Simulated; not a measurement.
Entries from a set of simulations; values are calculated unless marked as measured.

**Wurtzite SiC, size series (72 atoms): support functions against a reference**

The cell holds 72 atoms: 36 Si and 36 C. Cell: a = 9.228 Å, b = 9.228 Å, c = 10.096 Å, α = 90.0°, β = 90.0°, γ = 120.0°. It derives from SiC (wurtzite), repeated 3×3×2. wurtzite SiC (a = 3.076 A, c = 5.048 A), 3 x 3 x 2 conventional cells; ideal positions.

- method: Kohn-Sham DFT, PBE, PAW (set soft_2), plane waves (and 3 further levels or steps)
- program: unnamed code
- settings of one run: cutoff 420 eV, 1×1×1 k-mesh, fixed occupations, threads 4, repeats 1×1×1, PAW set soft 2
- cost: 12 runs, 19 min in all on 4 threads of Intel Xeon Platinum 8488C (Sapphire Rapids), shared host (the runs of this entry)
- notes: One k-point samples the zone, so gaps and level spacings can miss the band edges. The program’s warnings: structure snapped to symmetry. The geometry was built by rule and isn’t relaxed at this level: its force components are 0.14 eV/Å r.m.s.
- free energy per atom: -443.4490 eV/atom
- density: 3.219 g/cm³
- pressure: 4.23 GPa
- r.m.s. force component: 0.1353 eV/Å
- spacing of highest filled and lowest empty level: 2.178 eV
- wall time of the 11 DFT runs: 19 min

Against plane waves at 750 eV, the forces differ by 0.47 meV/Å (0.34 %) with support functions medium. At 72 atoms the fastest of the runs at a preset level, support functions low, takes 8.6 times the time of plane waves, in 8 SCF cycles against 6.

[Hosts, paths, dates, database ids (printed as entryN), source tags and the programs' standing remarks are cut or masked in the printed files.]
